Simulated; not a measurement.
# From PBEsol to G0W0: BeS (honeycomb bilayer), part 2 of 2

How far does one-shot GW move the PBEsol gap of BeS (honeycomb bilayer)?

PBEsol, then G0W0 on it, plane waves, PAW. Known limits of the many-body steps: not at the basis limit; coarse mesh for a sheet.

So far. Step 2 (The PBEsol band structure): The gap is indirect, with the least direct gap 0.04 eV higher. Step 3 (The quasiparticle correction): The gap on the mesh goes from 3.68 eV to 5.81 eV, a correction of +2.12 eV. Between the two edge states, bare exchange in place of the xc potential would open the gap by 7.52 eV, and correlation takes back 5.40 eV. The start differs from the 3.62 eV found before because this mesh misses an edge.

### 3. The quasiparticle correction (continued)

Level of this step: G0W0 on PBEsol, plane waves, PAW.

Limits: finite bands, cutoff and mesh; coarse mesh for a sheet. v1 is the top filled band, c1 the lowest empty one. The levels before and after the correction (eV, zero at the valence-band top of each column):

|  | conduction bottom | valence top |
| --- | --- | --- |
| Kohn-Sham | 3.68 | 0.00 |
| G0W0 | 5.81 | 0.00 |

|  | level | occupation | energy (eV) |
| --- | --- | --- | --- |
| Kohn-Sham | (0.333 0.333 0) v2-v1 | 2 | 0.000 |
| Kohn-Sham | (0.333 0.333 0) c1 | 0 | 3.681 |
| Kohn-Sham | (0.333 0.333 0) c2 | 0 | 5.471 |
| G0W0 | (0.333 0.333 0) v2-v1 | 2 | 0.000 |
| G0W0 | (0.333 0.333 0) c1 | 0 | 5.806 |
| G0W0 | (0.333 0.333 0) c2 | 0 | 7.718 |

The parts of the quasiparticle energy at the two band edges (eV; QP = start + Σx + Σc − Vxc):

| run | edge | start | Σx | Σc | Vxc | Z | QP |
| --- | --- | --- | --- | --- | --- | --- | --- |
| G0W0 | valence top | -6.54 | -17.36 | 1.96 | -14.20 | 0.77 | -7.74 |
| G0W0 | conduction bottom | -2.86 | -4.21 | -3.44 | -8.57 | 0.81 | -1.93 |

The mesh misses an edge: the PBEsol gap is 3.68 eV on it and 3.62 eV over path and its own mesh together. Taking the shift of +2.12 eV as rigid gives 5.75 eV for the zone.

### 4. Spin-orbit coupling

Spin-orbit coupling can split or shift the edges; a non-collinear run measures by how much.

This step: DFT, PBEsol with spin-orbit coupling, plane waves, PAW.

Input file input.yaml:

```yaml
crystal:
  lattice:
    - [3.4246351979, 0.0, 0.0]
    - [-1.712317599, 2.9658210801, 0.0]
    - [0.0, 0.0, 30.2]
  atoms:
    - { symbol: Be, position: [0.3333333333, 0.6666666667, 0.4425510562] }
    - { symbol: S, position: [0.6666666667, 0.3333333333, 0.4420772014] }
    - { symbol: Be, position: [0.3333333333, 0.6666666667, 0.5574489438] }
    - { symbol: S, position: [0.0, 0.0, 0.5579227986] }
  periodic: [true, true, false]
kpoints:
  mp_grid: { grid: [6, 6, 1] }
  band_path:
    path:
      - [0.0, 0.0, 0.0]
      - [0.5, 0.0, 0.0]
      - [0.3333333333, 0.3333333333, 0.0]
      - [0.3, 0.3, 0.0]
      - [0.35, 0.3, 0.0]
    npoints: 1
hamiltonian:
  xc: pbesol
scf:
  occupations: { method: fixed }
  n_extra_bands: 10
magnetization:
  noncollinear: true
  spin_orbit: true
output:
  eigenvalues: true
  write_density: true
  write_potential: true
  elf: true
  volumetric_format: npy
```

Run with:

```
> dft run input.yaml --threads 4 --pin off --max-ram 17510MiB --backend cpu --events-out ev --progress --plain --runs-dir out
```

Numbers of over 12 decimals in the logs are rounded to 6 here.

Output:

```text
[...]
non-collinear run that drives no moment, with spin-orbit: no starting moment large enough to seed its density (crystal.atoms[].spin), no starting occupations that ask for one, no magnetisation constraint and no magnetic field, so the semilocal B_xc is pinned to zero
Crystal: 4 atoms, lattice volume = 306.737 Å³
Basis set: ecut = 420 eV, 6005 PW (Γ)
Bands: 26, of which v1, the nominal top of the filled ones, is band 16 counted from 1 (15 counted from 0)
Symmetry: 12 space group operations + 12 with time reversal
[...]
k-points: 7 of 36
Projection manifold: j_resolved (fully-relativistic pseudo-atomic orbitals)
[...]
SCF iter   1: F=—  HF=-1954.397765 eV  |F-HF|=—  |Δ(HF+E_count)|=         —  Δρ=2.25e-2  dr2=1.91e0  dr2_m=0.00e0 (ungated)  ethr=3.10e-3  |M|=0.00e0 ∫|m|=0.00e0 μB  |m|>n=0.0e0 m-floor=0.0e0 τ_xc=0.0e0  β_m=0.30  ⟨swp⟩=10.4  Hψ=625  notcnv=0  defer=38
[...]
SCF iter   8: F=-1953.760997 eV  HF=-1953.760997 eV  |F-HF|=6.31e-9  |Δ(HF+E_count)|=   1.23e-7  Δρ=2.59e-6  dr2=2.64e-8  dr2_m=0.00e0 (ungated)  ethr=6.25e-10  |M|=0.00e0 ∫|m|=0.00e0 μB  |m|>n=0.0e0 m-floor=0.0e0 τ_xc=0.0e0  ⟨swp⟩=33.0  Hψ=1254  notcnv=0
SCF 1 converged in 8 iterations: F = -1953.760997 eV  dr2 = 2.64e-8
[...]
SCF converged after 8 iterations
Magnetization: |M| = 0.0000 μB,  M = (+0.0000, +0.0000, +0.0000) μB
Absolute magnetization: 0.0000 μB (∫|m|)
  site 0: m = (+0.0000, +0.0000, +0.0000) μB, |m| = 0.0000 μB  (R = 0.82 Å)
  site 1: m = (+0.0000, +0.0000, +0.0000) μB, |m| = 0.0000 μB  (R = 0.82 Å)
  site 2: m = (+0.0000, +0.0000, +0.0000) μB, |m| = 0.0000 μB  (R = 0.82 Å)
  site 3: m = (+0.0000, +0.0000, +0.0000) μB, |m| = 0.0000 μB  (R = 0.82 Å)
Free energy (F): -1953.760997 eV
[...]
Internal energy: -1953.760997 eV  (E = F + TS)
E sigma→0 (E₀):  -1953.760997 eV
Fermi energy:    -6.536783 eV
[...]
--- Band table (eV; the first three rows and the last of 7) ---
  k-point 0: bands = [... 12 lower, -6.9984, -6.9984, -6.9972, -6.9972, -1.5295 (-1.5295°), -1.5295 (-1.5295°), -0.6108 (-0.6130°), -0.6108 (-0.6130°), ... 6 higher]
  k-point 1: bands = [... 12 lower, -7.5311, -7.5311, -7.4416, -7.4416, -1.0291 (-1.0292°), -1.0291 (-1.0292°), -0.5437 (-0.5437°), -0.5437 (-0.5437°), ... 6 higher]
  k-point 2: bands = [... 12 lower, -7.9585, -7.9585, -6.9674, -6.9674, -1.6118, -1.6118, -1.1074, -1.1074, ... 6 higher]
  k-point 6: bands = [... 12 lower, -6.5371, -6.5371, -6.5368, -6.5368, -2.8557, -2.8557, -1.0666, -1.0666, ... 6 higher]
  ° read free of the cell's end (the report's vacuum.weakly_bound_levels)
```

It took 9 s on 4 threads of Arm Neoverse V1, shared host; peak memory 1 GiB.

Numbers from this step:

```
gap                             : 3.624 eV
valence top at                  : k = (0.300, 0.300, 0.000)
conduction bottom at            : K
least direct gap                : 3.668 eV
cell height                     : 30.20 Å
thickness between outer atoms   : 3.499 Å
ionisation potential (top face) : 6.480 eV
electron affinity (top face)    : 2.856 eV
```

The gap is that of PBEsol.

With spin-orbit coupling the PBEsol gap goes from 3.624 eV to 3.624 eV, a change of −0.0002 eV, read at the same corners and edge points and on the mesh. Added to the G0W0 gap, 5.749 eV (5.806 eV on the mesh, less 0.057 eV for edges off it), it gives 5.749 eV.

### 5. Summary of results

```json
{
 "PBEsol gap": "3.62 eV, indirect (only 43 meV under the direct gap)",
 "G0W0 gap on the mesh": "5.81 eV, from k = (0.333, 0.333, 0.000) to k = (0.333, 0.333, 0.000)",
 "G0W0 gap over the zone (rigid shift)": "5.75 eV",
 "with the spin-orbit change": "5.75 eV",
 "GW settings": "6×6×1 mesh, 452 empty bands, screening to 75 eV",
 "known limits": "not at the basis limit; coarse mesh for a sheet"
}
```

**Reading.** G0W0 changes the gap by +2.12 eV, from 3.68 eV to 5.81 eV on the mesh: the valence edge shifts by −1.20 eV and the conduction edge by +0.92 eV on the run's own scale; in a sheet such absolute shifts are far from their band limit. Z is 0.77 and 0.81 at the edges, as usual for well-defined quasiparticles. The GW step took 94 s, about 55 times the 1.7 s of the PBEsol step. The run is at finite bands, cutoff and mesh; with a second rung (190 bands and 41 eV gave 5.71 eV, 460 bands and 75 eV 5.81 eV), a line in one over the bands estimates the limit at 5.88 eV on this mesh. The mesh in the plane is coarse for a sheet; gap and any exciton binding can still move on denser ones.

[Paths, hosts, dates, memory and timing lines, banners, echoed tables and standing remarks are left out of the program output.]

[Logs are printed without paths, hosts, clocks, repeated set-up lines and the standing remarks that a program may print on its own settings, such as how far it seeks lower states.]

[Runs of the session that timed out or met a known fault of the program may be left out.]

[Cells called generated may have been cut or substituted from an entry of the Crystallography Open Database or the Materials Project.]

[Hosts, paths, dates, database ids (printed as entryN), source tags and the programs' standing remarks are cut or masked in the printed files.]
